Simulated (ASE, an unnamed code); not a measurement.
**Be(10-15) slab with N (117 atoms): cost and accuracy of settings**

Aim: see how far forces and energy of Be(10-15) slab with N (117 atoms) move when the settings change, and what each change costs. A setting counts as converged where the r.m.s. difference of forces stays under 1 % of the r.m.s. force.

Main program and level: unnamed code; Kohn-Sham DFT, PBE+D4, PAW (set soft_2), plane waves.

**1. The structure**

The cell holds 117 atoms: 112 Be and 5 N. Cell: a = 9.144 Å, b = 10.589 Å, c = 22.371 Å, α = 90.0°, β = 90.0°, γ = 96.2°. It derives from Be (hcp). Hcp Be (a = 2.286 Å, c = 3.584 Å), (10-15) slab of 14 repeat layers, 4 x 1 surface cells, 12 Å of vacuum; 5 N on hollow sites; displaced by a Gaussian of 0.03 Å. Regions: slab, 112 atoms (112 Be); N adsorbates, 5 atoms (5 N). Vacuum lies along c.

Before any run, some limits are plain. Beside vacuum, support functions can miss their usual error bounds without a warning. The electron count is odd and the run has no spin polarisation.

**2. Plane-wave single point**

This run is the reference for what follows, at a cutoff of 420 eV.

input.yaml

```yaml
crystal:
  lattice:
    - [9.144, 0.0, 0.0]
    - [-1.143, 10.52752, 0.0]
    - [0.0, 0.0, 22.371]
  atoms:
    - { symbol: Be, position: [0.50347, 0.00354, 0.2679] }
    - { symbol: Be, position: [0.6682, 0.35149, 0.29313] }
    - { symbol: Be, position: [0.10292, 0.82373, 0.29506] }
    - { symbol: Be, position: [0.52275, 0.1778, 0.32401] }
    - { symbol: Be, position: [0.94782, 0.64797, 0.32482] }
    - { symbol: Be, position: [0.12225, 0.00223, 0.35208] }
    - { symbol: Be, position: [0.80959, 0.47065, 0.36015] }
    - { symbol: Be, position: [0.98033, 0.82346, 0.38368] }
    - { symbol: Be, position: [0.66275, 0.29144, 0.38755] }
    - { symbol: Be, position: [0.83715, 0.64659, 0.4171] }
    - { symbol: Be, position: [0.51142, 0.11582, 0.41979] }
    - { symbol: Be, position: [0.68569, 0.46425, 0.44495] }
    - { symbol: Be, position: [0.11598, 0.93631, 0.44649] }
    - { symbol: Be, position: [0.53181, 0.29009, 0.47325] }
    - { symbol: Be, position: [0.97331, 0.7644, 0.47791] }
    - { symbol: Be, position: [0.38723, 0.11902, 0.50386] }
    - { symbol: Be, position: [0.82034, 0.58697, 0.50934] }
    - { symbol: Be, position: [0.98873, 0.93824, 0.53738] }
    - { symbol: Be, position: [0.67775, 0.41246, 0.53886] }
    - { symbol: Be, position: [0.8424, 0.76191, 0.56502] }
    - { symbol: Be, position: [0.52778, 0.23218, 0.56934] }
    - { symbol: Be, position: [0.70047, 0.5847, 0.59495] }
    - { symbol: Be, position: [0.38471, 0.05987, 0.59956] }
    - { symbol: Be, position: [0.79777, 0.40759, 0.62347] }
    - { symbol: Be, position: [0.98346, 0.87176, 0.62891] }
    - { symbol: Be, position: [0.65476, 0.22856, 0.65524] }
    - { symbol: Be, position: [0.83767, 0.69973, 0.6591] }
    - { symbol: Be, position: [0.50984, 0.06001, 0.68396] }
    - { symbol: Be, position: [0.74603, 0.99246, 0.26667] }
    - { symbol: Be, position: [0.9202, 0.35097, 0.29199] }
    - { symbol: Be, position: [0.35353, 0.82067, 0.2996] }
    - { symbol: Be, position: [0.7736, 0.17733, 0.32373] }
    - { symbol: Be, position: [0.20391, 0.65072, 0.32979] }
    - { symbol: Be, position: [0.37456, 0.99719, 0.35053] }
    - { symbol: Be, position: [0.05812, 0.47161, 0.35717] }
    - { symbol: Be, position: [0.22664, 0.82129, 0.38259] }
    - { symbol: Be, position: [0.91088, 0.29429, 0.38969] }
    - { symbol: Be, position: [0.07894, 0.64439, 0.41269] }
    - { symbol: Be, position: [0.76886, 0.11949, 0.41933] }
    - { symbol: Be, position: [0.93583, 0.47061, 0.44179] }
    - { symbol: Be, position: [0.36663, 0.93766, 0.4498] }
    - { symbol: Be, position: [0.78535, 0.29591, 0.47221] }
    - { symbol: Be, position: [0.21462, 0.75845, 0.47776] }
    - { symbol: Be, position: [0.64186, 0.11738, 0.50468] }
    - { symbol: Be, position: [0.07021, 0.58351, 0.50849] }
    - { symbol: Be, position: [0.24436, 0.94, 0.53379] }
    - { symbol: Be, position: [0.92835, 0.40793, 0.53977] }
    - { symbol: Be, position: [0.09538, 0.76278, 0.56402] }
    - { symbol: Be, position: [0.77362, 0.23241, 0.57064] }
    - { symbol: Be, position: [0.94856, 0.58555, 0.59533] }
    - { symbol: Be, position: [0.63362, 0.0544, 0.59915] }
    - { symbol: Be, position: [0.05316, 0.40784, 0.62711] }
    - { symbol: Be, position: [0.23239, 0.87572, 0.62903] }
    - { symbol: Be, position: [0.90507, 0.22804, 0.65668] }
    - { symbol: Be, position: [0.089, 0.69828, 0.65974] }
    - { symbol: Be, position: [0.75664, 0.05708, 0.68389] }
    - { symbol: Be, position: [0.99541, 0.9993, 0.26828] }
    - { symbol: Be, position: [0.16623, 0.35039, 0.29249] }
    - { symbol: Be, position: [0.60091, 0.82145, 0.29749] }
    - { symbol: Be, position: [0.02272, 0.17641, 0.3217] }
    - { symbol: Be, position: [0.46289, 0.64864, 0.32988] }
    - { symbol: Be, position: [0.6169, 0.99791, 0.35304] }
    - { symbol: Be, position: [0.30667, 0.46794, 0.35871] }
    - { symbol: Be, position: [0.47376, 0.82266, 0.38204] }
    - { symbol: Be, position: [0.16096, 0.28979, 0.38907] }
    - { symbol: Be, position: [0.32831, 0.64753, 0.41461] }
    - { symbol: Be, position: [0.01353, 0.11869, 0.41827] }
    - { symbol: Be, position: [0.18099, 0.46906, 0.44634] }
    - { symbol: Be, position: [0.61371, 0.94005, 0.45104] }
    - { symbol: Be, position: [0.04064, 0.28835, 0.47109] }
    - { symbol: Be, position: [0.47587, 0.76546, 0.47896] }
    - { symbol: Be, position: [0.89243, 0.11822, 0.50354] }
    - { symbol: Be, position: [0.31863, 0.58603, 0.51047] }
    - { symbol: Be, position: [0.49554, 0.93872, 0.53423] }
    - { symbol: Be, position: [0.17579, 0.41007, 0.53795] }
    - { symbol: Be, position: [0.34991, 0.76331, 0.56702] }
    - { symbol: Be, position: [0.02487, 0.22853, 0.5675] }
    - { symbol: Be, position: [0.19859, 0.58171, 0.5923] }
    [... 33 atom lines left out ...]
    - { symbol: Be, position: [0.25784, 0.04839, 0.68508] }
    - { symbol: "N", position: [0.3904, 0.11366, 0.73208] }
    - { symbol: "N", position: [0.03658, 0.28864, 0.70128] }
    - { symbol: "N", position: [0.65023, 0.50937, 0.67334] }
    - { symbol: "N", position: [0.22575, 0.82166, 0.68012] }
    - { symbol: "N", position: [0.86816, 0.93554, 0.68772] }
kpoints:
  mp_grid: { grid: [2, 2, 1] }
hamiltonian:
  xc: pbe
  dispersion: d4
scf:
  occupations: { method: cold, width: 0.15 }
output:
  forces: true
  populations: true
  dos:
    method: { smearing: { sigma: 0.1 } }
    de: 0.1
    projected:
      site_lists: { Be: [Be], "N": ["N"], N_adsorbates: [112, 113, 114, 115, 116] }
  eigenvalues: true
  write_density: true
  write_potential: true
  volumetric_format: npy
```

Command:

```bash
> dft run input.yaml --threads 4 --pin off --max-ram 8192MiB --backend cpu --events-out ev --progress --plain --runs-dir out
```

Numbers of over 12 decimals in the logs are rounded to 6 here.

Log:

```text
Engine: dft, aarch64-unknown-linux-gnu
Pseudopotentials: kind: paw
Pseudopotential: Be, paw, valence charge 2, recommended cutoff 420 eV (normal), Be.paw
Pseudopotential: N, paw, valence charge 5, recommended cutoff 420 eV (normal), N.paw
Functional definition: PBE
  parameter kappa = 0.804
  parameter beta = 0.066725
  exchange = pbe_x(kappa = kappa, mu = beta*pi^2/3)
  correlation = pbe_c(beta = beta)
Crystal: 117 atoms, lattice volume = 2153.514 Å³
Basis set: ecut = 420 eV, 42089 PW (Γ), exchange–correlation on 128×144×300 points (8 copies of the dense FFT grid, shifted against one another)
Bands: 242, of which v1, the nominal top of the filled ones, is band 125 counted from 1 (124 counted from 0)
Symmetry: 1 space group operations
Space group: P1 (ITA 1), of the structure as read, at distance tolerance 1.3e-4 Å
k-points: 4
Non-local potential: Be, projectors of the file, l = 0: 2, l = 1: 2, l = 2: 1
Non-local potential: N, projectors of the file, l = 0: 2, l = 1: 2, l = 2: 1
PAW form: soft (Blöchl's): semilocal exchange-correlation on the pseudo side does not see the compensation charge
PAW one-centre angular grid: Be, 110 points (default); XC on 64 Gauss nodes
PAW one-centre angular grid: N, 110 points (default); XC on 64 Gauss nodes
Initial density: superposition of atomic densities (neutral atoms: chi_scale 0, normalization atom), corrected by the library's trained network
Initial wavefunctions: pseudopotential atomic-orbital guess
Functional: x = pbe(κ = 0.804, μ = 0.219515), c = pbe(β = 0.066725)
SCF iter   1: F=—  HF=-12289.866236 eV  |F-HF|=—  |Δ(HF+E_count)|=         —  Δρ=5.94e-3  dr2=1.37e1  ethr=1.77e-3  ⟨swp⟩=10.5  Hψ=7775  notcnv=0  defer=209
preconditioner: auto → LDOS  [metal: Δε(μ)=0.025 eV  Ē_g=8.646 eV  σ=0.150 eV  W_gap=0.11  n_scr=246 (ndim 8)  ℏωp=12.6 eV  f_vac=0.448  D(μ)=22.30/eV (n_scr^D=88)  β→1.0]
SCF iter   2: F=—  HF=-12289.399607 eV  |F-HF|=—  |Δ(HF+E_count)|=   4.67e-1  S|Δr|=    0.00e0  Δρ=3.26e-3  dr2=9.28e-1  ethr=1.77e-3  ⟨swp⟩=1.0  Hψ=1116  notcnv=0  defer=239
SCF iter   3: F=—  HF=-12289.346645 eV  |F-HF|=—  |Δ(HF+E_count)|=   5.30e-2  S|Δr|=    0.00e0  Δρ=6.78e-4  dr2=4.47e-2  ethr=3.73e-4  ⟨swp⟩=2.2  Hψ=786  notcnv=0  defer=239
SCF iter   4: F=—  HF=-12289.350991 eV  |F-HF|=—  |Δ(HF+E_count)|=   4.35e-3  S|Δr|=    0.00e0  Δρ=2.41e-4  dr2=3.35e-3  ethr=1.80e-5  ⟨swp⟩=2.0  Hψ=1034  notcnv=0  defer=239
SCF iter   5: F=—  HF=-12289.351014 eV  |F-HF|=—  |Δ(HF+E_count)|=   2.32e-5  S|Δr|=    0.00e0  Δρ=9.48e-5  dr2=3.94e-4  ethr=1.34e-6  ⟨swp⟩=2.8  Hψ=1434  notcnv=0  defer=239
SCF iter   6: F=—  HF=-12289.351157 eV  |F-HF|=—  |Δ(HF+E_count)|=   1.42e-4  S|Δr|=    0.00e0  Δρ=2.90e-5  dr2=4.26e-5  ethr=1.58e-7  ⟨swp⟩=2.2  Hψ=1160  notcnv=0  defer=239
SCF iter   7: F=—  HF=-12289.351019 eV  |F-HF|=—  |Δ(HF+E_count)|=   1.38e-4  S|Δr|=    0.00e0  Δρ=9.23e-6  dr2=4.01e-6  ethr=1.71e-8  ⟨swp⟩=2.2  Hψ=1489  notcnv=0  defer=214
SCF iter   8: F=—  HF=-12289.351020 eV  |F-HF|=—  |Δ(HF+E_count)|=   1.92e-6  S|Δr|=    0.00e0  Δρ=3.61e-6  dr2=6.64e-7  ethr=1.61e-9  ⟨swp⟩=2.2  Hψ=1129  notcnv=0  defer=214
SCF iter   9: F=—  HF=-12289.351021 eV  |F-HF|=—  |Δ(HF+E_count)|=   7.50e-7  S|Δr|=    0.00e0  Δρ=1.47e-6  dr2=1.05e-7  ethr=2.67e-10  ⟨swp⟩=2.5  Hψ=1198  notcnv=0  defer=214
SCF iter  10: F=-12289.351022 eV  HF=-12289.351022 eV  |F-HF|=4.00e-8  |Δ(HF+E_count)|=   3.12e-7  S|Δr|=    0.00e0  Δρ=5.88e-7  dr2=1.66e-8  ethr=4.02e-11  ⟨swp⟩=32.8  Hψ=11209  notcnv=0
SCF 1 converged in 10 iterations: F = -12289.351022 eV  dr2 = 1.66e-8
  greatest PAW one-centre occupation: 0.821 electrons in one spin orbital (limit 2), on the N atom at site 114 (counted from 0), in its partial waves of l = 0
WARN: The output density's exchange-correlation potential varies sharply where the density is thin. Do not read a vacuum level from v_tot or v_xc, or from such a field of the output density. On a cell that repeats whose density bears no net charge and no dipole along the vacuum's axis use v_es (v_loc + v_h of the components); [...]
SCF converged after 10 iterations
Stability not checked: this state was not tested for a lower state beside it, because cold or Methfessel-Paxton smearing, or corrected tetrahedra, fill the levels in a way that the test cannot read (fill_not_monotonic; see scf.lower_state_search)
Free energy (F): -12289.351022 eV
Harris-Foulkes:  -12289.351022 eV  (|F-HF|=4.00e-8)
Internal energy: -12289.336960 eV  (E = F + TS)
E sigma→0 (E₀):  -12289.346334 eV
Entropy (-TS):   -0.014062 eV (-0.120 meV/atom)
Fermi energy:    0.502390 eV
Step filling:    the computed levels leave a gap of 0.0088 eV = 0.1 smearing widths at the electron count; against every level under it full and every level over it empty, smearing changes F+E_penalty+E_count by -13.046 meV and its σ→0 estimate by -8.359 meV
--- Per-component energies (eV) ---
  E_band       = -1022.368979
  E_kinetic    = 2862.881548
  E_local      = -63137.262095  (includes V_loc(G=0)·N_el)
  E_nonlocal   = 736.631259
  E_hartree    = 30698.220938
  E_xc         = -2455.333805
  E_vxc        = -2631.683373  (∫ρ·V_xc dr)
  E_paw        = -7302.284720  (= ΣΔE_a)
  E_vpaw       = -249.378562  (= ΣTr[D̂ρ^β])
  E_aug_tail   = 0.000369  (compensation charges beyond the density's cutoff)
  E_ewald      = 26318.412050
  E_disp       = -10.602503  (pairwise vdW)
  E_smearing   = -0.014062  (= −TS)
  E_closure    = -0.000000  (closes the sum)
  Σ components = -12289.351022   (vs F -12289.351022, Δ=0.00e0)
--- Forces (eV/Å), atoms counted from 1 ---
  atom   1  Be     0.01500295    -0.83567260     0.55259420
  atom   2  Be     0.01251383    -0.10555985     0.62259964
  atom   3  Be     0.01833282    -0.14884207    -0.03695787
  atom   4  Be     0.01716834     0.14273201    -0.30010807
  atom   5  Be     0.41853487    -0.12097766     0.28438845
  atom   6  Be     0.33108095     0.20381902    -0.18903621
  atom   7  Be    -0.01773247    -0.02913399    -0.50705423
  atom   8  Be    -0.12150216     0.07215033    -0.18064948
  atom   9  Be    -0.07403069     0.11367689     0.20278809
  atom  10  Be    -0.47503120    -0.07178892    -0.77922064
  atom  11  Be     0.12376908    -0.04285830    -0.03911271
  atom  12  Be    -0.29054125     0.32750142    -0.20545211
  atom  13  Be     0.02980493     0.50934896     0.54868909
  atom  14  Be     0.47536245     0.20396844     0.29116966
[...]
atom 116  N      0.04035335    -7.20508594    10.53677885
  atom 117  N      0.11850659     1.09108052    -1.57429701
  max |Σ_I F_I| component: 2.98e-5 eV/Å
--- Band table (eV) ---
  k-point 0: bands = ["-14.7346", "-14.4717", "-13.2161", "-12.9071", [... 226 levels ...], "7.0143", "7.0455", "7.1165", "7.1397", "7.2014", "7.2145", "7.2830", "7.3293", "7.3644", "7.4034", "7.4162", "7.4597"]
[...]
--- Löwdin populations: 117 sites ---
  site symbol       q [e]
     0     Be      1.2025
     1     Be      1.1976
     2     Be      1.2264
[...]
116      N      6.6249
  spilling = 0.312406 (of n_electrons = 249.000000)
```

Run time: 2.1 min. Hardware: 4 threads of Arm Neoverse V2, shared host; peak memory 5.5 GiB; 8 min of CPU time.

Reading the cycles: dr2 is the Hartree energy of the density residual (eV), the measure of convergence; HF is the Harris–Foulkes estimate of the energy, which meets the free energy F at convergence.

The program notes that it cut back its work space to fit the memory limit and the exchange-correlation potential is rough where the density is thin.

Read from the output:

| Property | Result |
| --- | --- |
| free energy | -12289.3510 eV |
| free energy per atom | -105.0372 eV/atom |
| SCF cycles | 10 |
| r.m.s. force component | 1.056 eV/Å |
| longest force | 12.76 eV/Å |
| Fermi energy | 0.5024 eV |
| levels partly filled by over 2 per cent | 16 |
| spilling of the projection | 0.3124 |

The r.m.s. force component of 1.1 eV/Å sets the scale for the differences below.

**3. K-mesh 3×3×1**

Large cells are often run on few k-points; this run checks whether the reference had enough.

input.yaml, the sections that differ from step 2:

```yaml
kpoints:
  mp_grid: { grid: [3, 3, 1] }
output:
  forces: true
  populations: intrinsic
  dos:
    method: { smearing: { sigma: 0.08 } }
    de: 0.1
    projected:
      site_lists: { Be: [Be], "N": ["N"], N_adsorbates: [112, 113, 114, 115, 116] }
  eigenvalues: true
# crystal, hamiltonian, scf: as in step 2
```

Log:

```text
[...]
Crystal: 117 atoms, lattice volume = 2153.514 Å³
Basis set: ecut = 420 eV, 42089 PW (Γ), exchange–correlation on 128×144×300 points (8 copies of the dense FFT grid, shifted against one another)
Bands: 242, of which v1, the nominal top of the filled ones, is band 125 counted from 1 (124 counted from 0)
Symmetry: 1 space group operations
[...]
k-points: 5 of 9 (time reversal used)
[...]
SCF iter   1: F=—  HF=-12289.606603 eV  |F-HF|=—  |Δ(HF+E_count)|=         —  Δρ=5.75e-3  dr2=1.32e1  ethr=1.77e-3  ⟨swp⟩=10.4  Hψ=9782  notcnv=0  defer=276
[...]
SCF iter   9: F=—  HF=-12289.089739 eV  |F-HF|=—  |Δ(HF+E_count)|=   1.75e-7  S|Δr|=    0.00e0  Δρ=2.19e-6  dr2=3.23e-7  ethr=1.45e-9  ⟨swp⟩=2.4  Hψ=1428  notcnv=0  defer=281
SCF iter  10: F=-12289.089740 eV  HF=-12289.089739 eV  |F-HF|=1.55e-7  |Δ(HF+E_count)|=   4.99e-7  S|Δr|=    0.00e0  Δρ=8.16e-7  dr2=3.28e-8  ethr=4.02e-11  ⟨swp⟩=30.0  Hψ=11086  notcnv=0
SCF 1 converged in 10 iterations: F = -12289.089740 eV  dr2 = 3.28e-8
[...]
SCF converged after 10 iterations
[...]
Free energy (F): -12289.089740 eV
[...]
Internal energy: -12289.088863 eV  (E = F + TS)
E sigma→0 (E₀):  -12289.089447 eV
Entropy (-TS):   -0.000877 eV (-0.007 meV/atom)
Fermi energy:    0.489079 eV
[...]
Σ components = -12289.089740   (vs F -12289.089740, Δ=0.00e0)
--- Forces (eV/Å), atoms counted from 1 ---
  atom   1  Be    -0.01746968    -0.82664376     0.56316503
  atom   2  Be     0.04422140    -0.07977177     0.60452744
  atom   3  Be     0.03399661    -0.15143595    -0.06272630
  atom   4  Be    -0.01582106     0.08978682    -0.27677920
[...]
atom 117  N      0.13767423     1.10783063    -1.63983552
  max |Σ_I F_I| component: 1.11e-4 eV/Å
--- Band table (eV; the first three rows and the last of 5) ---
[...]
--- intrinsic populations: 117 sites ---
  site symbol       q [e]
     0     Be      1.8836
     1     Be      1.8633
     2     Be      1.8351
[...]
116      N      7.8909
  spilling = 0.000000 (of n_electrons = 249.000000)
```

Run time: 4.4 min. Hardware: 4 threads; peak memory 5.8 GiB.

Forces differ from the reference by 30 meV/Å r.m.s., 2.8 % of their size, over a tolerance of 1 %; the energy by +2.2 meV/atom. It took 4.4 min and 10 cycles; the reference's time can't be set against it, since the two runs asked for unlike analyses. This is the tighter run, so the reference isn't converged in this setting (nor is this run shown to be).

**4. Cutoff 200 eV**

A lower cutoff means fewer plane waves; the question is what that does to the forces. It goes from 420 to 200 eV.

input.yaml, the sections that differ from step 3:

```yaml
kpoints:
  mp_grid: { grid: [2, 2, 1] }
output:
  forces: true
  populations: true
  dos:
    method: { smearing: { sigma: 0.1 } }
    de: 0.1
    projected:
      site_lists: { Be: [Be], "N": ["N"], N_adsorbates: [112, 113, 114, 115, 116] }
  eigenvalues: true
basis:
  ecutwfc: "200 eV"
# crystal, hamiltonian, scf: as in step 3
```

Log:

```text
Warning: basis.ecutwfc = 200 eV is below the records' recommended 420 eV, and the density's cutoff is lower with it unless basis.ecutrho_ratio is high enough to keep the records' density cutoff: compare with a run at a higher cutoff
[...]
Crystal: 117 atoms, lattice volume = 2153.514 Å³
Basis set: ecut = 200 eV, 13835 PW (Γ), exchange–correlation on 90×100×216 points (8 copies of the dense FFT grid, shifted against one another)
Bands: 242, of which v1, the nominal top of the filled ones, is band 125 counted from 1 (124 counted from 0)
Symmetry: 1 space group operations
[...]
k-points: 4
[...]
SCF iter   1: F=—  HF=-12266.783814 eV  |F-HF|=—  |Δ(HF+E_count)|=         —  Δρ=1.91e-2  dr2=1.06e1  ethr=1.77e-3  ⟨swp⟩=10.0  Hψ=7700  notcnv=0  defer=208
[...]
SCF iter  10: F=-12265.325045 eV  HF=-12265.325045 eV  |F-HF|=3.23e-8  |Δ(HF+E_count)|=   1.07e-7  S|Δr|=    0.00e0  Δρ=1.31e-6  dr2=6.88e-8  ethr=4.02e-11  ⟨swp⟩=29.2  Hψ=8619  notcnv=0
SCF 1 converged in 10 iterations: F = -12265.325045 eV  dr2 = 6.88e-8
[...]
SCF converged after 10 iterations
[...]
Free energy (F): -12265.325045 eV
[...]
Internal energy: -12265.308538 eV  (E = F + TS)
E sigma→0 (E₀):  -12265.319543 eV
Entropy (-TS):   -0.016507 eV (-0.141 meV/atom)
Fermi energy:    0.540531 eV
[...]
--- Forces (eV/Å), atoms counted from 1 ---
  atom   1  Be     0.01507451    -0.81761436     0.56236390
  atom   2  Be     0.01310573    -0.09819778     0.63283225
  atom   3  Be     0.01631393    -0.14182287    -0.03558023
  atom   4  Be     0.01973032     0.14701000    -0.28510877
  atom   5  Be     0.40217657    -0.11403918     0.28248183
  atom   6  Be     0.31924792     0.21702216    -0.18564075
  atom   7  Be    -0.01830548    -0.02293526    -0.48895669
  atom   8  Be    -0.12167354     0.07687604    -0.16454213
  atom   9  Be    -0.07191323     0.11235335     0.20315642
  atom  10  Be    -0.45079899    -0.07546606    -0.75664183
  atom  11  Be     0.11134822    -0.04061823    -0.03507604
  atom  12  Be    -0.27700330     0.30868581    -0.19722694
  atom  13  Be     0.02910918     0.49197825     0.53191729
  atom  14  Be     0.46418479     0.19269706     0.28410906
[...]
atom 116  N      0.13134065    -6.69460585    10.38950057
  atom 117  N      0.03185725     0.52603409    -1.18434436
  max |Σ_I F_I| component: 9.69e-4 eV/Å
--- Band table (eV) ---
[...]
--- Löwdin populations: 117 sites ---
  site symbol       q [e]
     0     Be      1.2022
     1     Be      1.1970
     2     Be      1.2261
[...]
116      N      6.6528
  spilling = 0.312086 (of n_electrons = 249.000000)
```

Wall time 48 s (4 threads); peak memory 4 GiB; 3.1 min of CPU time.

The program notes that the cutoff lies under the one recommended for these potentials.

Forces differ from the reference by 121 meV/Å r.m.s., 11 % of their size, far over a tolerance of 1 %; the energy by +205 meV/atom. The setting is coarser than the default on purpose.

(Part 1 of 3 ends here.)

[Logs are printed without paths, hosts, clocks, repeated set-up lines and the standing remarks that a program may print on its own settings, such as how far it seeks lower states.]

[Hosts, paths, dates, database ids (printed as entryN), source tags and the programs' standing remarks are cut or masked in the printed files.]
